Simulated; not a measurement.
Entries from a set of simulations; values are calculated unless marked as measured.

## Bands by layer and vacuum level of the (110) face of bcc Ta (4-atom slab)

The cell holds 4 atoms: 4 Ta. Cell: a = 3.303 Å, b = 2.860 Å, c = 21.007 Å, α = 90.0°, β = 90.0°, γ = 54.7°. It derives from Ta. How the cell was made: stoichiometric; both faces alike; layers: 4.; then relaxed. Regions: L1, 1 atom (1 Ta); L2, 1 atom (1 Ta); L3, 1 atom (1 Ta); rest, 1 atom (1 Ta). Vacuum lies along c.

```xyz
4
Lattice="3.3030 0.0000 0.0000 1.6515 2.3356 0.0000 0.0000 0.0000 21.0067" Properties=species:S:1:pos:R:3
Ta    0.0000    0.0000   13.8647
Ta    1.6515    0.0000   11.6711
Ta    0.0000    0.0000    9.3356
Ta    1.6515    0.0000    7.1420
```

```
method                                                                        : DFT, PBEsol, plane-wave PAW, scalar-relativistic; PAW set soft_1
program                                                                       : unnamed code
settings of one run                                                           : cutoff 420 eV, 16×16×1 k-mesh, Fermi-Dirac occupations, smearing width 0.05 eV, photon energies (21.2, 100, 400, 1486.7, 8047.8) eV, gaussian fwhm 0.45 eV, lorentzian fwhm at zero 0.2 eV, lorentzian slope 0.05 eV per eV, sample temperature 300 K, light unpolarised, analyser angle 45 deg from the beam (unpolarised) or the polarisation (linear), emission gaussian fwhm 0.2 eV, emission angle 60 deg from the normal, DOS method Gaussian, spectral half width 0.1 eV, supercell matrix ([1, 0, 0], [0, 1, 0], [0, 0, 1]), primitive lattice ([3.303, 0.0, 0.0], [1.6515, 2.335574, 0.0], [0.0, 0.0, 21.006721]) Å, paw, PAW set soft 1
cost                                                                          : 2 runs, 16 s in all on 4 threads of Arm Neoverse V2, shared host (the runs of this entry)
notes                                                                         : The program’s warnings: xc potential rough in thin density. Spin–orbit coupling is left out, which matters for the heavy atoms here.
work function                                                                 : 4.87 eV
Ta 5d centre of the filled part above −10 eV, from the plotted curve, layer 1 : -1.60 eV
Ta 5d centre of the filled part above −10 eV, from the plotted curve, layer 3 : -1.93 eV
```

The Fermi level of the (110) face of bcc Ta (4-atom slab) lies 4.87 eV below the vacuum. At 21.2 eV the valence spectrum has its highest listed peaks within 8.95 eV at 1.2 eV (Ta 5d) and 3.0 eV (Ta 5d).

[Logs are printed without paths, hosts, clocks, repeated set-up lines and the standing remarks that a program may print on its own settings, such as how far it seeks lower states.]

[Hosts, paths, dates, database ids (printed as entryN), source tags and the programs' standing remarks are cut or masked in the printed files.]

[Maps of the electrostatic potential energy from the program leave out the sawtooth potential of an applied field or a dipole correction, so their vacuum need not be flat; work functions include it.]
